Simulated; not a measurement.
# ZnPbO2 (invented, CuAu-ordered zincblende type): hot electrons and the phonons, part 4 of 4

Aim: follow the phonons of ZnPbO2 (invented, CuAu-ordered zincblende type) as the electron temperature rises. The cell was relaxed beforehand at this level; its volume lies 19.7 % over that of the starting entry.

DFT PBE, scalar-relativistic, plane waves, PAW.

So far. Step 7 (Ground state, smearing width 0.7 eV, width 0.7 eV): Against step 5 (now smearing width 0.7 eV and width 0.7 eV), the free energy moves by -123.4 meV an atom, the gap on the ground-state mesh goes from 0.57 to 0.65 eV, the pressure goes from -0.01 to 0.93 GPa and the direct gap on the ground-state mesh goes from 0.984 eV to 1.07 eV. The largest force, 0.24 eV/Å, shows that the atoms would still move at this level, mesh and basis. The relaxed cell has a = 3.596, c = 5.136 Å (conventional setting).

## Step 10: Dispersion with thermal carriers, carrier screening no (continued)

The modes has structure finer than the step of the table below, so its rows give means over 20 cm⁻¹, whole bins alone (the curve runs from -58.2 to 460 cm⁻¹). Peaks (cm⁻¹: height): O 225.6: 0.0371, 248.5: 0.0333, 349.6: 0.0526, 421.4: 0.0369; Pb -35.3: 0.00837, 72.3: 0.0473; Zn 91.9: 0.0189, 121.3: 0.0329, 147.4: 0.0255, 183.2: 0.0346, 228.9: 0.00526.

Phonopy on the run's constants, 15x15x11 mesh, Gaussian sigma 3.7 cm⁻¹. The modes by wavenumber; means over each step; values in 1/cm⁻¹/cell:

| wavenumber (cm⁻¹) | O | Pb | Zn |
| --- | --- | --- | --- |
| -40 | 0.00146 | 0.00570 | 0.00156 |
| -20 | 0.00151 | 0.00663 | 0.00179 |
| 0 | 4.4e-4 | 0.00224 | 5.0e-4 |
| 20 | 0.00183 | 0.00999 | 0.00196 |
| 40 | 0.00341 | 0.0281 | 0.00368 |
| 60 | 0.00417 | 0.0439 | 0.00383 |
| 80 | 0.00290 | 0.0279 | 0.00821 |
| 100 | 0.00292 | 0.00338 | 0.0150 |
| 120 | 0.00295 | 0.00245 | 0.0225 |
| 140 | 0.00189 | 0.00378 | 0.0171 |
| 160 | 0.00206 | 0.00418 | 0.0238 |
| 180 | 0.00455 | 0.00287 | 0.0283 |
| 200 | 0.00394 | 5.2e-4 | 0.00279 |
| 220 | 0.0214 | 0.00204 | 0.00288 |
| 240 | 0.0264 | 0.00175 | 0.00350 |
| 260 | 0.0279 | 0.00172 | 0.00229 |
| 280 | 0.0225 | 9.0e-4 | 0.00158 |
| 300 | 0.0195 | 4.3e-4 | 0.00120 |
| 320 | 0.0137 | 2.2e-4 | 6.8e-4 |
| 340 | 0.0384 | 3.6e-4 | 0.00234 |
| 360 | 0.0408 | 2.8e-4 | 0.00251 |
| 380 | 0.00869 | 1.0e-4 | 3.9e-4 |
| 400 | 0.0104 | 1.3e-4 | 4.5e-4 |
| 420 | 0.0301 | 2.4e-4 | 9.8e-4 |
| 440 | 0.00605 | 1.4e-5 | 7.2e-5 |

Transverse modes. Infrared lines, with heights relative to the strongest:

| position (cm⁻¹) | label | IR intensity ((D/A)^2/amu), degenerate modes summed, relative |
| --- | --- | --- |
| 95 | E | 0.4 |
| 163 | B2 | 3.0 |
| 252 | B2 | 87 |
| 277 | E | 100 |
| 341 | E | 35 |
| 386 | A1 | 0.0 |

The reflectivity has structure finer than the step of the table below, so its rows give means over 20 cm⁻¹, whole bins alone (the curve runs from 5 to 667 cm⁻¹). Peaks (cm⁻¹: height): E along x 289.5: 0.918, 365.0: 0.893; E along z 160.6: 0.57, 302.8: 0.966.

Lorentz oscillators from the run's modes, damping 2 % of each frequency (typed, at least 3 cm⁻¹). Reflectivity against wavenumber; means over each step:

| wavenumber (cm⁻¹) | E along x | E along z |
| --- | --- | --- |
| 20 | 0.323 | 0.390 |
| 40 | 0.325 | 0.393 |
| 60 | 0.328 | 0.397 |
| 80 | 0.338 | 0.404 |
| 100 | 0.332 | 0.414 |
| 120 | 0.335 | 0.428 |
| 140 | 0.346 | 0.453 |
| 160 | 0.358 | 0.482 |
| 180 | 0.373 | 0.438 |
| 200 | 0.394 | 0.502 |
| 220 | 0.424 | 0.572 |
| 240 | 0.474 | 0.710 |
| 260 | 0.579 | 0.936 |
| 280 | 0.841 | 0.965 |
| 300 | 0.880 | 0.966 |
| 320 | 0.364 | 0.961 |
| 340 | 0.630 | 0.949 |
| 360 | 0.886 | 0.924 |
| 380 | 0.862 | 0.839 |
| 400 | 0.626 | 0.300 |
| 420 | 0.0415 | 0.00553 |
| 440 | 0.0237 | 0.0267 |
| 460 | 0.0552 | 0.0535 |
| 480 | 0.0795 | 0.0752 |
| 500 | 0.0975 | 0.0925 |
| 520 | 0.111 | 0.106 |
| 540 | 0.122 | 0.118 |
| 560 | 0.131 | 0.127 |
| 580 | 0.139 | 0.135 |
| 600 | 0.145 | 0.142 |
| 620 | 0.149 | 0.147 |
| 640 | 0.154 | 0.153 |

## Step 11: Dispersion with thermal carriers, carrier screening yes

input.yaml reads:

```yaml
crystal:
  lattice:
    - [3.5960526516, 0.0, 0.0]
    - [0.0, 3.5960526516, 0.0]
    - [0.0, 0.0, 5.1355543411]
  atoms:
    - { symbol: Zn, position: [0.0, 0.0, 0.0] }
    - { symbol: Pb, position: [0.5, 0.5, 0.5] }
    - { symbol: O, position: [0.0, 0.5, 0.1876840654] }
    - { symbol: O, position: [0.5, 0.0, 0.8123159346] }
kpoints:
  mp_grid: { grid: [10, 10, 8] }
hamiltonian:
  xc: pbe
scf:
  occupations: { method: fermi_dirac, width: 0.45 }
  n_extra_bands: 10
output:
  eigenvalues: true
phonons:
  method: dfpt
  qmesh: [2, 2, 2]
  temperatures: { t_max: 1000, t_step: 50 }
  qpath:
    path:
      - [[0.0, 0.0, 0.0], [0.0, 0.5, 0.0], [0.5, 0.5, 0.0], [0.0, 0.0, 0.0], [0.0, 0.0, 0.5], [0.0, 0.5, 0.5], [0.5, 0.5, 0.5], [0.0, 0.0, 0.5]]
      - [[0.0, 0.5, 0.0], [0.0, 0.5, 0.5]]
      - [[0.5, 0.5, 0.0], [0.5, 0.5, 0.5]]
    npoints: 10
  carrier_screening: true
```

On the command line:

```bash
> dft run input.yaml --threads 4 --pin off --max-ram 8192MiB --backend cpu --events-out ev --progress --plain --runs-dir out
```

Numbers of over 12 decimals in the logs are rounded to 6 here.

Output:

```text
[...]
Crystal: 4 atoms, lattice volume = 66.411 Å³
Basis set: ecut = 420 eV, 1281 PW (Γ), exchange–correlation on 50×50×72 points (8 copies of the dense FFT grid, shifted against one another)
Bands: 29, of which v1, the nominal top of the filled ones, is band 19 counted from 1 (18 counted from 0)
Symmetry: 8 space group operations
k-points: 105 of 800 (time reversal used)
[...]
277.16      2            23.9832
        341.08      2             8.3226
        385.80      1             0.0000
        398.09      1            21.4493
  the carriers of the deck's filling screen more than half of the dipole–dipole term, in a medium of the cell's mean ε∞, within 4.73e-1 Å⁻¹ of Γ, 3.10e-1 of the lattice's Debye wave vector; it is laid as they screen it
--- Phonons (arbitrary-q DFPT): 6 irreducible q on the 2×2×2 mesh ---
[...]
interpolated dispersion: 94 rows × 12 modes
[...]
[key lines of the parts left out:]
SCF converged after 13 iterations
Free energy (F): -16359.766472 eV
Fermi energy:    8.665461 eV
```

It took 11 min on 4 threads of Arm Neoverse V2, shared host; peak memory 5.7 GiB; 43 min of CPU time.

Numbers from this step:

* zero point energy: 0.1513 eV/cell
* share imaginary: 0.0368
* highest frequency: 437.3 cm⁻¹
* mean frequency: 210.8 cm⁻¹
* phonon gap: 372.4, 377.2 cm⁻¹, widest gap in the spectrum

ε∞:

```
6.87 0.00 0.00
0.00 6.87 0.00
0.00 0.00 7.18
```

The run repeats step 10 in energy and in the highest frequency.

## Step 12: Results

| Quantity | Value |
| --- | --- |
| Fermi-Dirac width x as an electron temperature (eV), first and last | 0.05 and 0.7 |
| electron temperature (K), first and last | 580 and 8123 |
| pressure change (GPa), first and last | 0.001 and 0.936 |
| gap between the band sets (eV), first and last | 0.5506 and 0.6512 |
| Fermi level - valence top (eV), first and last | 0.2837 and 0.5946 |
| largest force component (eV/Å), first and last | 1.00e-4 and 0.2435 |
| highest Γ mode (cm⁻¹), first and last | 413.5 and 354.1 |
| lowest optical Γ mode (cm⁻¹), first and last | 96.6 and 89.9 |

With a Fermi–Dirac width of 0.7 eV the highest zone-centre frequency falls by 14.4 %. The highest zone-centre frequency goes from 414 to 354 cm⁻¹ at the last point. At the last point the carriers raise the mean pressure on the clamped cell by 0.9 GPa. Frequencies are ranked by size, not followed by pattern, so where modes cross a single mode can soften far more than these figures show. In the members of the series only the zone centre was solved for the phonons. The ions stay cold while the electrons are hot. Spin–orbit coupling is left out, which can shift and split bands of the heavier elements. The structure was built on a prototype and is not known to exist; its stability against other structures was not tested.

[Launcher and loader lines and one remark on files are left out of these logs.]

[Logs are printed without paths, hosts, clocks, repeated set-up lines and the standing remarks that a program may print on its own settings, such as how far it seeks lower states.]

[Hosts, paths, dates, database ids (printed as entryN), source tags and the programs' standing remarks are cut or masked in the printed files.]
